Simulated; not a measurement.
# λ, α²F and ρ(T) of Cu-Rh-Cu stack of (111) layers, part 2 of 4

Question: is the lattice of Cu-Rh-Cu stack of (111) layers stable, and if so, what are its coupling constant and resistivity?

DFT PBEsol, scalar-relativistic, plane waves, PAW; PAW set soft_1.

So far. Step 3 (Tight relaxation): Little changed from the start: no atom moved by 0.005 Å and no cell edge by 0.1 %.

### 4. Phonons: q 2×2×1, k 8×8×1

Couplings are defined for a stable lattice alone, so phonons come first.

Contents of input.yaml:

```yaml
crystal:
  lattice:
    - [2.5611385499, -2.7516e-06, 0.0]
    - [-1.280566892, 2.2180124226, 0.0]
    - [0.0, 0.0, 32.5757230251]
  atoms:
    - { symbol: Cu, position: [0.0, 0.0, 0.1700783996] }
    - { symbol: Rh, position: [0.3333333333, 0.6666666667, 0.2361860086] }
    - { symbol: Cu, position: [0.6666666667, 0.3333333333, 0.3022936176] }
  periodic: [true, true, false]
kpoints:
  mp_grid: { grid: [8, 8, 1] }
hamiltonian:
  xc: pbesol
  pseudopotentials: { kind: paw, paw: { folder: soft_1 }, xc_functional: pbe }
scf:
  occupations: { method: methfessel_paxton, width: 0.2 }
output:
  eigenvalues: true
phonons:
  method: dfpt
  qmesh: [2, 2, 1]
  temperatures: { t_max: 1000, t_step: 50 }
  qpath:
    path:
      - [0.0, 0.0, 0.0]
      - [0.5, 0.0, 0.0]
      - [0.33333333, 0.33333333, 0.0]
      - [0.0, 0.0, 0.0]
    npoints: 10
```

Command:

```sh
dft run input.yaml --threads 4 --pin off --max-ram 12288MiB --backend cpu --events-out ev --progress --plain --runs-dir out
```

Numbers of over 12 decimals in the logs are rounded to 6 here.

Output:

```text
Warning: crystal.symmetry: narrowed to the stabiliser of the run's FFT grids — unitary ops 12 → 6. A phonons.method: dfpt run fills in the rows of the dynamical matrix that it does not solve by its symmetry operations, which is exact only for operations that map its FFT grids onto themselves: filled in by any other, the frequencies could depend on the order in which like atoms are typed, or, by more than the grids' own error, on where the crystal sits among the grids' points. Excluded: 6 operations. The run can therefore solve more perturbations, solve them on more k-points, or both, and cost more. [rest of the remark cut]
[...]
Crystal: 3 atoms, lattice volume = 185.051 Å³
Basis set: ecut = 420 eV, 3703 PW (Γ), exchange–correlation on 36×36×450 points (8 copies of the dense FFT grid, shifted against one another)
Bands: 33, of which v1, the nominal top of the filled ones, is band 28 counted from 1 (27 counted from 0)
Symmetry: 12 space group operations
k-points: 10 of 64 (irreducible under 6 space group operations, time reversal used)
[...]
SCF iter   1: F=—  HF=-19517.986644 eV  |F-HF|=—  |Δ(HF+E_count)|=         —  Δρ=1.53e-1  dr2=3.92e1  ethr=3.10e-3  ⟨swp⟩=14.6  Hψ=2398  notcnv=0
[...]
SCF iter  16: F=-19514.791870 eV  HF=-19514.791870 eV  |F-HF|=5.82e-11  |Δ(HF+E_count)|=  7.57e-10  S|Δr|=    0.00e0  Δρ=4.49e-8  dr2=3.60e-12  ethr=1.00e-12  ⟨swp⟩=17.8  Hψ=2544  notcnv=0
SCF 1 converged in 16 iterations: F = -19514.791870 eV  dr2 = 3.60e-12
[...]
phonons: the bands overlap, so this run is a metal and interpolates without the dipole-dipole term. If the crystal is really an insulator or semiconductor, its LO-TO splitting is missing
NSCF: frozen V_eff on 10 k-points
WARN: eigensolver did not converge (k=4): 1 band(s) unlocked after 2 eigensolves, warm-restarted (20 sweeps on the last) at ethr=2.36e-12 eV (storage-precision floor; scheduled 1.00e-12 eV) (lowest unlocked band 32, counted from 0; max residual 3.17e-5 eV among the unlocked bands, 3.17e-5 eV over every band; other slots of this pass that fall short are told together in one closing line; warning suppressed until the next SCF loop or pass starts)
[...]
DFPT response loops at q = (0, 0, 0) (fractional): preconditioner auto → none (partly filled bands, converged f_vac=0.757); β = 0.50; Broyden in place of MSR1
[...]
SCF converged after 16 iterations
Stability not checked: this state was not tested for a lower state beside it, because cold or Methfessel-Paxton smearing, or corrected tetrahedra, fill the levels in a way that the test cannot read (fill_not_monotonic; see scf.lower_state_search)
Free energy (F): -19514.791870 eV
[...]
Internal energy: -19514.778589 eV  (E = F + TS)
E sigma→0 (E₀):  -19514.788550 eV
Entropy (-TS):   -0.013281 eV (-4.427 meV/atom)
Fermi energy:    -5.288666 eV
[...]
--- Band table (eV; the first three rows and the last of 10) ---
  k-point 0: bands = [... 24 lower, -6.7202, -6.6492, -6.6492, -6.1475, -4.9929, -4.9929, -4.7981, -0.3194, ... 1 higher]
  k-point 1: bands = [... 24 lower, -6.9422, -6.8065, -6.5909, -5.8507, -5.3392, -5.0708, -3.2225, 0.1248, ... 1 higher]
  k-point 2: bands = [... 24 lower, -6.8936, -6.8639, -5.9195, -5.8700, -5.2474, -3.9615, -1.1912, 1.4346, ... 1 higher]
  k-point 9: bands = [... 24 lower, -6.3269, -6.1901, -5.3718, -1.2357, -0.5138, -0.1349, 1.0925, 3.0482, ... 1 higher]
--- Phonons (Γ-DFPT): 6 representative perturbations + reference (Σ response iterations 42) ---
  ASR residual: 5.907e-5 → 0.000e0 eV/Å²; symmetrization residual: 3.400e-5 eV/Å²
  The last average, over the group as it would stand without the narrowing to the FFT grids, took up to 5.673e-6 eV/Å² of the zone centre's force constants
  ASR residual per site (eV/Å²): 4.77e-5 3.36e-5 5.91e-5
  Γ frequencies (cm⁻¹): 0.00 0.00 0.00 69.32 69.32 96.88 96.88 151.67 210.84
--- Phonons (arbitrary-q DFPT): 2 irreducible q on the 2×2×1 mesh ---
  q = [0.0000, 0.0000, 0.0000] (star 1, of the zone-centre solve; hermiticity 3.67e-6, symmetrization 1.83e-6, taken by the last average 6.10e-7): -0.00 0.00 0.00 69.32 69.32 96.88 96.88 151.67 210.84
  q = [0.0000, -0.5000, 0.0000] (star 3, 9 solved perturbations in 267 linear systems a pass and spin channel, the states on 34 of 64 k-point pairs; hermiticity 8.98e-7, symmetrization 3.06e-7, taken by the last average 2.23e-7): 59.35 117.04 124.67 133.46 155.62 173.07 200.11 201.26 268.12
  sum rule: each row above includes the acoustic sum rule's correction from the zone centre's row sums; it moved no ω² by more than (0.50 cm⁻¹)²
  mesh force constants: q→R imaginary residual 1.52e-17; ASR residual 5.907e-5 → 0.000e0 eV/Å²; symmetrization residual 1.066e-14 eV/Å²
  interpolated dispersion: 31 rows × 9 modes
  density of states and harmonic sums: on the 28×28×1 q-mesh, interpolated from the force constants of a 2×2×1 supercell (no non-analytic term)
  largest difference from the sums on the solved wave vectors: F 1.44e-1 eV, S 2.05e-4 and C_V 6.10e-5 eV/K
  zero-point energy: 0.080626 eV/cell   skipped modes (ω ≤ 0): 7, of them read as no rigid motion or as one in doubt: 4 (3.827e-2 modes/cell left out, lowest -8.48 cm⁻¹)   left out of the sums: 4.68e-3 of the cell's modes: C_V's classical limit lies that fraction below 3 k_B per atom; for a crystal, a wire or a layer, F and S can be off by more, and a phonons.interpolated_qmesh denser along its periods is the remedy for the sampling
```

It took 77 s on 4 threads of Arm Neoverse V2, shared host; peak memory 1 GiB.

In the SCF lines HF is the Harris–Foulkes energy and dr2 the Hartree energy of the density residual, in eV; the loop may stop once dr2 is under the threshold and the program's other checks hold. Hψ counts applications of the Hamiltonian.

Numbers from this step:

```
zero point energy                                                              : 0.08063 eV/cell
share of imaginary modes in the plain interpolation between solved wavevectors : 0.0045
highest frequency, solved or plainly interpolated                              : 268.1 cm⁻¹
```

Solved on the 2×2×1 mesh alone; all other wavevectors are interpolated. The phonon branches at the labelled points (cm⁻¹):

| point | branch 1 | branch 2 | branch 3 | branch 4 | branch 5 | branch 6 | branch 7 | branch 8 | branch 9 |
| --- | --- | --- | --- | --- | --- | --- | --- | --- | --- |
| Γ | 0 | 0 | 0 | 69 | 69 | 97 | 97 | 152 | 211 |
| halfway | 41 | 85 | 104 | 115 | 141 | 146 | 150 | 190 | 208 |
| M | 59 | 117 | 125 | 134 | 156 | 173 | 200 | 201 | 268 |
| halfway | 56 | 124 | 132 | 149 | 152 | 192 | 196 | 205 | 261 |
| K | 55 | 128 | 128 | 173 | 173 | 179 | 186 | 240 | 240 |
| halfway | 43 | 109 | 111 | 124 | 134 | 159 | 172 | 186 | 218 |
| Γ | 0 | 0 | 0 | 69 | 69 | 97 | 97 | 152 | 211 |

The phonon branches as a text plot (rows in cm⁻¹):

```
    262 |               *************
    251 |                            ****  *******
    239 |             **                ***       **
    228 |           **                **   **
    216 |*                          **       **     **          *
    205 | ******  **      **********           ***       *******
    193 |       ****  ******    ********   ****   **  ***
    182 |           ****       ***    ****************   **
    170 |     **    **  *******       *******     ****
    159 | ****      ***********     ****     **     *****  *****
    147 |*        ****         ******          *****            *
    136 |       ****      ******** *****   ****************
    124 |     ****  ***************************************
    113 |   ****  ****  *******                   ****   ****
    101 |***    ********                              *****  ****
     90 |   ********                                  ***  **
     78 | ****                                           *******
     66 |*****  **                                       ********
     55 |     **      ****************************
     43 |   **    ****                            ****     **
     32 | **    **                                    ***    ***
     20 | **  **                                         **  ***
      9 |                                                  **
     -3 |*****                                               ****
         Γ                   M           K                      Γ
```

Lowest modes at the softest wavevector of the mesh. Modes at q = (0.500, 0.500, 0.000), with each element's share of the kinetic energy:

| mode | frequency (cm⁻¹) | Cu % | Rh % |
| --- | --- | --- | --- |
| 1 | 59.3 | 25 | 75 |
| 2 | 117.0 | 80 | 20 |
| 3 | 124.7 | 74 | 26 |
| 4 | 133.5 | 100 | 0 |
| 5 | 155.6 | 100 | 0 |
| 6 | 173.1 | 20 | 80 |

Displacements in mode 1 (59.3 cm⁻¹), the largest set to 1, in the home cell:
```
Cu1  0.23 -0.13 -0.45
Rh2  0.13 -0.08 -1.00
Cu3 -0.23  0.13  0.45
```

Displacements in mode 2 (117.0 cm⁻¹), the largest set to 1, in the home cell:
```
Cu1  0.58  1.00  0.00
Rh2  0.32  0.56  0.00
Cu3 -0.58 -1.00  0.00
```

Among the solved wavevectors the lowest mode, translations apart, is 59.3 cm⁻¹, so these are real on this k mesh.

### 5. Resistivity: q 2×2×1, k 8×8×1, scattering 12×12×1

A first run on coarse meshes.

Changes to input.yaml since step 4:

```diff
@@ -30 +30,6 @@
     npoints: 10
+  electrical_resistivity:
+    mesh: [12, 12, 1]
+    temperatures: [20.0, 50.0, 77.0, 100.0, 150.0, 200.0, 300.0, 400.0, 600.0, 800.0]
+  superconductivity: { mesh: [12, 12, 1], eliashberg_equations: false }
+  electron_occupations: "off"
```

Output:

```text
[the first part of the log is left out]
  E_nonlocal   = 2089.650607
  E_hartree    = 149470.550372
  E_xc         = -336.317985
  E_vxc        = -428.456545  (∫ρ·V_xc dr)
  E_paw        = -7102.408002  (= ΣΔE_a)
  E_vpaw       = -1777.985340  (= ΣTr[D̂ρ^β])
  E_aug_tail   = 0.001924  (compensation charges beyond the density's cutoff)
  E_ewald      = 137264.280355
  E_core_change = 0.688606  (= ΣΔE_core)
  E_smearing   = -0.013281  (= −TS)
  E_closure    = 0.000000  (closes the sum)
  Σ components = -19514.791870   (vs F -19514.791870, Δ=0.00e0)
--- Band table (eV; the first three rows and the last of 10) ---
  k-point 0: bands = ["-116.8836", "-116.8836", "-83.6419", "-74.3906", "-74.3906", "-74.3906", "-74.3906", "-74.3725", "-74.3720", "-51.4234", "-51.1265", "-51.1265", "-13.0965", "-11.4982", "-10.9056", "-8.0410", "-7.9770", "-7.9770", "-7.7730", "-7.5864", "-7.5864", "-7.5256", "-7.5256", "-6.7202", "-6.7202", "-6.6492", "-6.6492", "-6.1475", "-4.9929", "-4.9929", "-4.7981", "-0.3194", "-0.1276"]
  k-point 1: bands = ["-116.8822", "-116.8822", "-83.6215", "-74.4024", "-74.4024", "-74.3936", "-74.3936", "-74.3710", "-74.3706", "-51.4035", "-51.2646", "-51.1588", "-12.5503", "-11.0975", "-10.4245", "-8.3969", "-8.0310", "-7.9535", "-7.6245", "-7.5710", "-7.5568", "-7.4311", "-7.3549", "-7.1612", "-6.9422", "-6.8065", "-6.5909", "-5.8507", "-5.3392", "-5.0708", "-3.2225", "0.1248", "0.3786"]
  k-point 2: bands = ["-116.8789", "-116.8789", "-83.5720", "-74.4311", "-74.4310", "-74.4008", "-74.4008", "-74.3676", "-74.3673", "-51.5916", "-51.3553", "-51.2361", "-11.2581", "-10.3363", "-9.9281", "-8.5559", "-8.3641", "-7.9599", "-7.7055", "-7.5710", "-7.4753", "-7.2170", "-6.9553", "-6.9213", "-6.8936", "-6.8639", "-5.9195", "-5.8700", "-5.2474", "-3.9615", "-1.1912", "1.4346", "1.8667"]
  k-point 9: bands = ["-116.8733", "-116.8733", "-83.4864", "-74.4573", "-74.4572", "-74.4359", "-74.4358", "-74.3617", "-74.3616", "-51.8779", "-51.6337", "-51.2723", "-9.8289", "-9.4526", "-8.9365", "-8.8591", "-8.3170", "-8.0589", "-7.7321", "-7.5600", "-7.4964", "-7.4373", "-7.0499", "-6.3801", "-6.3269", "-6.1901", "-5.3718", "-1.2357", "-0.5138", "-0.1349", "1.0925", "3.0482", "3.2158"]
--- Phonons (Γ-DFPT): 6 representative perturbations + reference (Σ response iterations 39) ---
  ASR residual: 5.055e-5 → 0.000e0 eV/Å²; symmetrization residual: 3.247e-7 eV/Å²
  The last average, over the group as it would stand without the narrowing to the FFT grids, took up to 7.904e-8 eV/Å² of the zone centre's force constants
  ASR residual per site (eV/Å²): 5.05e-5 3.47e-5 5.06e-5
  Γ frequencies (cm⁻¹): 0.00 0.00 0.00 69.32 69.32 96.88 96.88 151.67 210.84
--- Phonons (arbitrary-q DFPT): 2 irreducible q on the 2×2×1 mesh ---
  q = [0.0000, 0.0000, 0.0000] (star 1, of the zone-centre solve; hermiticity 6.67e-8, symmetrization 1.75e-8, taken by the last average 8.50e-9): -0.00 0.00 0.00 69.32 69.32 96.88 96.88 151.67 210.84
  q = [0.0000, -0.5000, 0.0000] (star 3, 9 solved perturbations in 267 linear systems a pass and spin channel, the states on 34 of 64 k-point pairs; hermiticity 3.70e-8, symmetrization 1.29e-8, taken by the last average 5.10e-9): 59.35 117.04 124.67 133.46 155.62 173.07 200.11 201.26 268.12
  sum rule: each row above includes the acoustic sum rule's correction from the zone centre's row sums; it moved no ω² by more than (0.47 cm⁻¹)²
  mesh force constants: q→R imaginary residual 1.52e-17; ASR residual 5.055e-5 → 0.000e0 eV/Å²; symmetrization residual 8.882e-15 eV/Å²
  interpolated dispersion: 31 rows × 9 modes
  density of states and harmonic sums: on the 28×28×1 q-mesh, interpolated from the force constants of a 2×2×1 supercell (no non-analytic term)
  largest difference from the sums on the solved wave vectors: F 1.44e-1 eV, S 2.05e-4 and C_V 6.10e-5 eV/K
  zero-point energy: 0.080625 eV/cell   skipped modes (ω ≤ 0): 7, of them read as no rigid motion or as one in doubt: 4 (3.827e-2 modes/cell left out, lowest -8.48 cm⁻¹)   left out of the sums: 4.68e-3 of the cell's modes: C_V's classical limit lies that fraction below 3 k_B per atom; for a crystal, a wire or a layer, F and S can be off by more, and a phonons.interpolated_qmesh denser along its periods is the remedy for the sampling
Error: electrical resistivity: the mode of lowest frequency at the wavevector [0.0000, 0.0833, 0.0000] is imaginary, -7.09 cm⁻¹ (written negative): every mode at the wavevectors of the force constants' own supercell is real, and this one is interpolated between them; take force constants of more repeats (phonons.supercell, under dfpt phonons.qmesh), or, with a block electrical_resistivity or superconductivity, name a file of force constants under which the crystal is stable (phonons.electron_phonon_force_constants)
The harmonic force constants that this run solved are whole in <dir>
```

Wall time 85 s (4 threads); peak memory 1 GiB.

The run ended with an error.

The program's message: “electrical resistivity: the mode of lowest frequency at the wavevector [0.0000, 0.0833, 0.0000] is imaginary, -7.09 cm⁻¹ (written negative): every mode at the wavevectors of the force constants' own s …”

The run stops because a mode is imaginary on the scattering mesh, where no scattering rate is defined; denser k meshes, other smearings and, between solved wavevectors, finer q meshes show whether the instability is real.

[end of part 2 of 4]

[Logs are printed without paths, hosts, clocks, repeated set-up lines and the standing remarks that a program may print on its own settings, such as how far it seeks lower states.]

[Hosts, paths, dates, database ids (printed as entryN), source tags and the programs' standing remarks are cut or masked in the printed files.]
